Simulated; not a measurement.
# BiB2As (ordered alloy, started on the zincblende lattice) (R3m): the gap up the ladder of methods

Wanted: a ladder of band gaps for BiB2As (ordered alloy, started on the zincblende lattice) (R3m), cheapest first.

Program: an electronic-structure code. Level of theory: density functionals, hybrids and G0W0, plane waves, PAW. Results are calculated unless marked as measured.

**1. Set-up**

Symmetry: R3m, No. 160, trigonal system. Conventional cell: a = 3.655 Å, b = 3.655 Å, c = 17.984 Å, α = 90.00°, β = 90.00°, γ = 120.00°. Nearest to As lie 4 B at 2.06 to 2.21 Å. Nearest to B lie 3 As at 2.21 Å and 1 Bi at 2.40 Å. Nearest to Bi lie 4 B at 2.29 to 2.40 Å. B has 1 As at 2.06 Å and 3 Bi at 2.29 Å nearest. It derives from As1B2Bi1. Farther neighbours are not listed.

The structure was relaxed with PBE. The runs that relaxed it are not among those shown. Spin-orbit coupling is left out unless a step names it. The default PAW set here is soft_2. Its files were made with PBE.

**2. PBE on the 8×8×8 mesh**

Levels along a band path, at the cheap level, show where the edges lie and whether the meshes to come will hold them.

This step: DFT, PBE, plane waves, PAW.

Contents of input.yaml:

```yaml
crystal:
  lattice:
    - [1.8275361913, 1.055128512, 5.9947980028]
    - [-1.8275361913, 1.055128512, 5.9947980028]
    - [0.0, -2.110257024, 5.9947980028]
  atoms:
    - { symbol: As, position: [0.0018276711, 0.0018276711, 0.0018276711] }
    - { symbol: B, position: [0.6327170099, 0.6327170099, 0.6327170099] }
    - { symbol: Bi, position: [0.4992844593, 0.4992844593, 0.4992844593] }
    - { symbol: B, position: [0.1161708597, 0.1161708597, 0.1161708597] }
kpoints:
  mp_grid: { grid: [8, 8, 8] }
  band_path:
    path:
      - [[0.0, 0.0, 0.0], [-0.5, -0.5, -0.5], [-0.1875, -0.8125, -0.5]]
      - [[0.1875, -0.5, -0.1875], [0.0, -0.5, 0.0], [0.0, 0.0, 0.0], [0.34375, -0.34375, 0.0]]
      - [[0.0, -0.65625, -0.34375], [0.0, -0.5, -0.5], [0.0, 0.0, 0.0]]
    npoints: 10
hamiltonian:
  xc: pbe
scf:
  occupations: { method: fermi_dirac, width: 0.02 }
  n_extra_bands: 5
output:
  eigenvalues: true
  forces: true
  stress: true
  write_density: true
  write_potential: true
  elf: true
  volumetric_format: npy
```

Launch:

```bash
$ dft run input.yaml --threads 4 --pin off --max-ram 17510MiB --backend cpu --events-out ev --progress --plain --runs-dir out
```

Numbers of over 12 decimals in the logs are rounded to 6 here.

The program printed:

```text
basis.fft_grid_basis auto: the FFT boxes are laid along the combinations [[1, -1, 0], [0, 1, 0], [0, -1, 1]] of the cell's own vectors, 3.655, 6.355 and 3.655 Å long. The dense box has 25×45×25 points. Along the cell's own vectors, as sized, it would have 45×45×45, 3.24 times as many. Of the 6 symmetry operations that the crystal satisfies within crystal.symmetry.tolerance (time reversal apart; of a slab, those that  [...]
scf.n_extra_bands = 5 over 18 filled bands (N_el = 36.0): the run solves 23 bands
Engine: dft, aarch64-unknown-linux-gnu
Pseudopotentials: kind: paw
Pseudopotential: As, paw, valence charge 15, recommended cutoff 420 eV (normal), As.paw
Pseudopotential: B, paw, valence charge 3, recommended cutoff 420 eV (normal), B.paw
Pseudopotential: Bi, paw, valence charge 15, recommended cutoff 420 eV (normal), Bi.paw
Functional definition: PBE
  parameter kappa = 0.804
  parameter beta = 0.066725
  exchange = pbe_x(kappa = kappa, mu = beta*pi^2/3)
  correlation = pbe_c(beta = beta)
Crystal: 4 atoms, lattice volume = 69.358 Å³
Basis set: ecut = 420 eV, 1347 PW (Γ), FFT grids on a1−a2, a2, −a2+a3, exchange–correlation on 50×90×50 points (8 copies of the dense FFT grid, shifted against one another)
Bands: 23, of which v1, the nominal top of the filled ones, is band 18 counted from 1 (17 counted from 0)
Symmetry: 6 space group operations
Space group: R3m (ITA 160), of the structure as read, at distance tolerance 4.1e-5 Å
k-points: 65 of 512 (time reversal used)
Non-local potential: As, projectors of the file, l = 0: 2, l = 1: 2, l = 2: 3, l = 3: 1
Non-local potential: B, projectors of the file, l = 0: 2, l = 1: 2, l = 2: 1
Non-local potential: Bi, projectors of the file, l = 0: 2, l = 1: 2, l = 2: 2, l = 3: 2
PAW form: soft (Blöchl's): semilocal exchange-correlation on the pseudo side does not see the compensation charge
PAW one-centre angular grid: As, 590 points (default); XC on 64 Gauss nodes
PAW one-centre angular grid: B, 110 points (default); XC on 64 Gauss nodes
PAW one-centre angular grid: Bi, 590 points (default); XC on 64 Gauss nodes
Initial density: superposition of atomic densities (neutral atoms: chi_scale 0, normalization atom), corrected by the library's trained network
Initial wavefunctions: pseudopotential atomic-orbital guess
Functional: x = pbe(κ = 0.804, μ = 0.219515), c = pbe(β = 0.066725)
SCF iter   1: F=—  HF=-17562.459889 eV  |F-HF|=—  |Δ(HF+E_count)|=         —  Δρ=3.07e-3  dr2=2.64e-2  ethr=1.77e-3  ⟨swp⟩=6.2  Hψ=7189  notcnv=0
preconditioner: auto → Resta (q_TF=auto, 2.446 Å⁻¹)  ε∞=4.4  [insulator: Δε(μ)=0.475 eV  Ē_g=9.721 eV  σ=0.020 eV  W_gap=1.00  n_scr=22 (ndim 8)  ℏωp=17.8 eV  f_vac=0.005  D(μ)=0.00/eV (n_scr^D=0)  ε∞_Penn≈4.4]
SCF iter   2: F=—  HF=-17562.453296 eV  |F-HF|=—  |Δ(HF+E_count)|=   6.59e-3  Δρ=1.34e-3  dr2=4.36e-3  ethr=7.33e-5  ⟨swp⟩=2.2  Hψ=2299  notcnv=0  defer=54
SCF iter   3: F=—  HF=-17562.452307 eV  |F-HF|=—  |Δ(HF+E_count)|=   9.88e-4  Δρ=5.17e-4  dr2=3.79e-4  ethr=1.21e-5  ⟨swp⟩=2.0  Hψ=2020  notcnv=0  defer=54
SCF iter   4: F=—  HF=-17562.452269 eV  |F-HF|=—  |Δ(HF+E_count)|=   3.84e-5  Δρ=1.54e-4  dr2=1.97e-5  ethr=1.05e-6  ⟨swp⟩=2.0  Hψ=2611  notcnv=0  defer=54
SCF iter   5: F=—  HF=-17562.452267 eV  |F-HF|=—  |Δ(HF+E_count)|=   1.68e-6  Δρ=6.97e-5  dr2=4.20e-6  ethr=5.48e-8  ⟨swp⟩=2.0  Hψ=2616  notcnv=0  defer=54
SCF iter   6: F=—  HF=-17562.452269 eV  |F-HF|=—  |Δ(HF+E_count)|=   1.42e-6  Δρ=2.01e-5  dr2=3.20e-7  ethr=1.17e-8  ⟨swp⟩=2.0  Hψ=2599  notcnv=0  defer=54
SCF iter   7: F=-17562.452269 eV  HF=-17562.452269 eV  |F-HF|=6.63e-9  |Δ(HF+E_count)|=   3.47e-7  Δρ=4.51e-6  dr2=1.84e-8  ethr=2.78e-10  ⟨swp⟩=13.8  Hψ=11073  notcnv=0
SCF 1 converged in 7 iterations: F = -17562.452269 eV  dr2 = 1.84e-8
[...]
NSCF: frozen V_eff on 73 k-points
SCF converged after 7 iterations
Free energy (F): -17562.452269 eV
Harris-Foulkes:  -17562.452269 eV  (|F-HF|=6.63e-9)
Internal energy: -17562.452268 eV  (E = F + TS)
E sigma→0 (E₀):  -17562.452269 eV
Entropy (-TS):   -0.000001 eV (-0.000 meV/atom)
Fermi energy:    11.177318 eV
--- Per-component energies (eV) ---
  E_band       = -308.417695
  E_kinetic    = 498.170143
  E_local      = -3328.215727  (includes V_loc(G=0)·N_el)
  E_nonlocal   = -85.731329
  E_hartree    = 1483.669519
  E_xc         = -291.206132
  E_vxc        = -295.700559  (∫ρ·V_xc dr)
  E_paw        = -12659.184114  (= ΣΔE_a)
  E_vpaw       = -64.281317  (= ΣTr[D̂ρ^β])
  E_aug_tail   = -0.000438  (compensation charges beyond the density's cutoff)
  E_ewald      = -3179.954191
  E_smearing   = -0.000001  (= −TS)
  E_closure    = 0.000000  (closes the sum)
  Σ components = -17562.452269   (vs F -17562.452269, Δ=0.00e0)
--- Forces (eV/Å), atoms counted from 1 ---
  atom   1  As     0.00000000    -0.00000000     0.00002090
  atom   2  B      0.00000000     0.00000000    -0.00120175
  atom   3  Bi     0.00000000    -0.00000000     0.00039188
  atom   4  B     -0.00000000    -0.00000000     0.00078155
  max |Σ_I F_I| component: 7.42e-6 eV/Å
--- Stress (GPa, compression-positive) ---
        0.004788       0.000000       0.000000
        0.000000       0.004788       0.000000
        0.000000      -0.000000       0.005631
  P = ⅓ Tr σ = 0.0051 GPa (0.051 kbar)
--- Band table (eV; the first three rows and the last of 65) ---
  k-point 0: bands = [... 14 lower, 8.5200, 10.3376, 11.0108, 11.0108, 11.4477, 12.5977, 13.4101, 13.4101, ... 1 higher]
  k-point 1: bands = [... 14 lower, 8.2360, 9.3641, 9.9505, 10.3865, 12.2765, 13.0770, 13.4863, 14.1448, ... 1 higher]
  k-point 2: bands = [... 14 lower, 6.9964, 7.6928, 8.8739, 9.4020, 12.3015, 13.4033, 13.8479, 15.4917, ... 1 higher]
  k-point 64: bands = [... 14 lower, 8.7143, 8.7143, 10.3635, 10.3635, 11.4293, 13.2107, 14.1704, 14.1704, ... 1 higher]
```

It took 5.6 s on 4 threads of Arm Neoverse V1, shared host; peak memory 0.47 GiB; 21 s of CPU time.

Reading the cycles: dr2 is the Hartree energy of the density residual (eV), the measure of convergence; HF is the Harris–Foulkes estimate of the energy, which meets the free energy F at convergence.

Numbers from this step:

* pressure: 0.005069 GPa
* filled bands: 18
* gap: 0.3511 eV
* valence top at: Γ
* conduction bottom at: F
* least direct gap: 0.4368 eV

The gap is indirect, with the least direct gap 0.09 eV higher.

**3. PBE+SOC on the 8×8×8 mesh**

Spin-orbit coupling can split or shift the edges; a non-collinear run measures by how much.

This step: DFT, PBE with spin-orbit coupling, plane waves, PAW.

input.yaml, the sections that differ from step 2:

```yaml
kpoints:
  mp_grid: { grid: [8, 8, 8] }
  band_path:
    path:
      - [0.0, 0.0, 0.0]
      - [-0.5, -0.5, -0.5]
      - [-0.1875, -0.8125, -0.5]
      - [0.1875, -0.5, -0.1875]
      - [0.0, -0.5, 0.0]
      - [0.34375, -0.34375, 0.0]
      - [0.0, -0.65625, -0.34375]
      - [0.0, -0.5, -0.5]
    npoints: 1
scf:
  occupations: { method: fermi_dirac, width: 0.02 }
  n_extra_bands: 10
magnetization:
  noncollinear: true
  spin_orbit: true
output:
  eigenvalues: true
  forces: true
  stress: true
# crystal, hamiltonian: as in step 2
```

The program printed:

```text
[...]
non-collinear run that drives no moment, with spin-orbit: no starting moment large enough to seed its density (crystal.atoms[].spin), no starting occupations that ask for one, no magnetisation constraint and no magnetic field, so the semilocal B_xc is pinned to zero
Crystal: 4 atoms, lattice volume = 69.358 Å³
Basis set: ecut = 420 eV, 1347 PW (Γ), FFT grids on a1−a3, a2−a3, a3, exchange–correlation on 50×50×90 points (8 copies of the dense FFT grid, shifted against one another)
Bands: 46, of which v1, the nominal top of the filled ones, is band 36 counted from 1 (35 counted from 0)
Symmetry: 6 space group operations + 6 with time reversal
[...]
k-points: 65 of 512 (time reversal used)
Projection manifold: j_resolved (fully-relativistic pseudo-atomic orbitals)
[...]
--- Forces (eV/Å), atoms counted from 1 ---
  atom   1  As     0.00000000    -0.00000000    -0.01073452
  atom   2  B      0.00000000     0.00000000     0.01673432
  atom   3  Bi     0.00000000     0.00000000    -0.01274725
  atom   4  B     -0.00000000    -0.00000000     0.00676453
  max |Σ_I F_I| component: 1.71e-5 eV/Å
--- Stress (GPa, compression-positive) ---
       -0.244620       0.000000       0.000000
        0.000000      -0.244620      -0.000000
        0.000000       0.000000      -0.068135
  P = ⅓ Tr σ = -0.1858 GPa (-1.858 kbar)
--- Band table (eV; the first three rows and the last of 65) ---
  k-point 0: bands = [... 32 lower, 10.8304, 10.8304, 11.1951, 11.1951, 11.4234, 11.4234, 12.5892, 12.5892, ... 6 higher]
  k-point 1: bands = [... 32 lower, 9.7721, 10.0909, 10.4292, 10.4879, 12.2395, 12.2538, 12.9985, 13.0493, ... 6 higher]
  k-point 2: bands = [... 32 lower, 8.5103, 8.9567, 9.4167, 9.4924, 12.2593, 12.2833, 13.3054, 13.4204, ... 6 higher]
  k-point 64: bands = [... 32 lower, 9.8702, 9.8702, 10.6194, 10.6194, 11.3995, 11.3995, 13.1957, 13.1957, ... 6 higher]
[key lines of the parts left out:]
SCF converged after 9 iterations
Magnetization: |M| = 0.0000 μB,  M = (+0.0000, +0.0000, +0.0000) μB
Free energy (F): -17604.310645 eV
Fermi energy:    11.257042 eV
```

Run time: 23 s. Hardware: 4 threads; peak memory 0.86 GiB; 89 s of CPU time.

Numbers from this step:

```
pressure             : -0.1858 GPa
gap                  : 0.1587 eV
valence top at       : Γ
conduction bottom at : F
least direct gap     : 0.2283 eV
```

The gap stands −0.19 eV against PBE.

**4. r2SCAN on the 8×8×8 mesh**

r2SCAN sits between gradient functionals and hybrids in what it does to gaps, at little more than semilocal cost.

This step: DFT, r2SCAN, plane waves, PAW.

Edit input.yaml of step 3 so:

```diff
@@ -24,9 +24,6 @@
 hamiltonian:
-  xc: pbe
+  xc: r2scan
 scf:
-  occupations: { method: fermi_dirac, width: 0.02 }
-  n_extra_bands: 10
-magnetization:
-  noncollinear: true
-  spin_orbit: true
+  occupations: { method: fixed }
+  n_extra_bands: 5
 output:
```

The program printed:

```text
[...]
Crystal: 4 atoms, lattice volume = 69.358 Å³
Basis set: ecut = 500 eV, 1779 PW (Γ), FFT grids on a1−a3, a2−a3, a3, exchange–correlation on 108×108×192 points (64 copies of the dense FFT grid, shifted against one another)
Bands: 23, of which v1, the nominal top of the filled ones, is band 18 counted from 1 (17 counted from 0)
Symmetry: 6 space group operations
[...]
k-point 0: bands = [... 14 lower, 8.3059, 10.2696, 10.9838, 10.9838, 11.5313, 12.7381, 13.4865, 13.4865, ... 1 higher]
  k-point 1: bands = [... 14 lower, 8.0074, 9.2416, 9.8492, 10.3116, 12.3949, 13.2429, 13.6077, 14.2810, ... 1 higher]
  k-point 2: bands = [... 14 lower, 6.7452, 7.4352, 8.7100, 9.2634, 12.4108, 13.6070, 14.0231, 15.7269, ... 1 higher]
  k-point 64: bands = [... 14 lower, 8.5122, 8.5122, 10.2869, 10.2869, 11.5159, 13.3954, 14.3165, 14.3165, ... 1 higher]
[key lines of the parts left out:]
SCF converged after 7 iterations
Free energy (F): -17586.858276 eV
Fermi energy:    10.983818 eV
P = ⅓ Tr σ = -1.6484 GPa (-16.484 kbar)
```

Wall time 7.8 s (4 threads); peak memory 0.53 GiB.

Numbers from this step:

```
pressure             : -1.648 GPa
gap                  : 0.4423 eV
valence top at       : Γ
conduction bottom at : F
least direct gap     : 0.5475 eV
```

The gap stands +0.09 eV against PBE.

**5. HSE06 on the 6×6×6 mesh**

HSE06 mixes in a quarter of exact exchange at short range. Exchange couples all pairs of k points, which makes a full band path dear, so levels are read on the mesh and at chosen points.

This step: DFT, HSE06, plane waves, PAW.

Edit input.yaml of step 4 so:

```diff
@@ -11,3 +11,3 @@
 kpoints:
-  mp_grid: { grid: [8, 8, 8] }
+  mp_grid: { grid: [6, 6, 6] }
   band_path:
@@ -24,3 +24,3 @@
 hamiltonian:
-  xc: r2scan
+  xc: hse06
 scf:
@@ -30,3 +30 @@
   eigenvalues: true
-  forces: true
-  stress: true
```

The program printed:

```text
[...]
davidson cushion auto → on  (no smearing: the cushion is to keep the highest requested band from converging to the state above it; pin scf.eigensolver.cushion to override)
Crystal: 4 atoms, lattice volume = 69.358 Å³
Basis set: ecut = 420 eV, 1347 PW (Γ), FFT grids on a1−a3, a2−a3, a3
Bands: 23, of which v1, the nominal top of the filled ones, is band 18 counted from 1 (17 counted from 0)
Symmetry: 6 space group operations
[...]
Fermi energy:    10.739358 eV
[...]
--- Band table (eV; the first three rows and the last of 32) ---
  k-point 0: bands = [... 14 lower, 7.9854, 10.0010, 10.7394, 10.7394, 11.8032, 13.0952, 13.8026, 13.8026, ... 1 higher]
  k-point 1: bands = [... 14 lower, 7.4864, 8.1068, 9.2574, 9.6931, 12.7834, 13.7579, 13.9798, 15.0716, ... 1 higher]
  k-point 2: bands = [... 14 lower, 4.8330, 6.7423, 7.4748, 8.3864, 12.4199, 13.6778, 14.7884, 16.5158, ... 1 higher]
  k-point 31: bands = [... 14 lower, 8.2057, 8.2057, 10.0468, 10.0468, 11.7864, 13.6545, 14.6538, 14.6538, ... 1 higher]
[key lines of the parts left out:]
Free energy (F): -17567.688075 eV
```

Wall time 1.9 min (4 threads); peak memory 3.4 GiB; 7.2 min of CPU time.

This step gave:

```yaml
gap: 0.8713 eV
valence_top_at: Γ
conduction_bottom_at: F
least_direct_gap: 1.064 eV
```

The gap stands +0.52 eV against PBE.

(Continued in part 2 of 2.)

[Paths, hosts, dates, memory and timing lines, banners, echoed tables and standing remarks are left out of the program output.]

[Logs are printed without paths, hosts, clocks, repeated set-up lines and the standing remarks that a program may print on its own settings, such as how far it seeks lower states.]

[Runs of the session that timed out or met a known fault of the program may be left out.]

[Cells called generated may have been cut or substituted from an entry of the Crystallography Open Database or the Materials Project.]

[Hosts, paths, dates, database ids (printed as entryN), source tags and the programs' standing remarks are cut or masked in the printed files.]
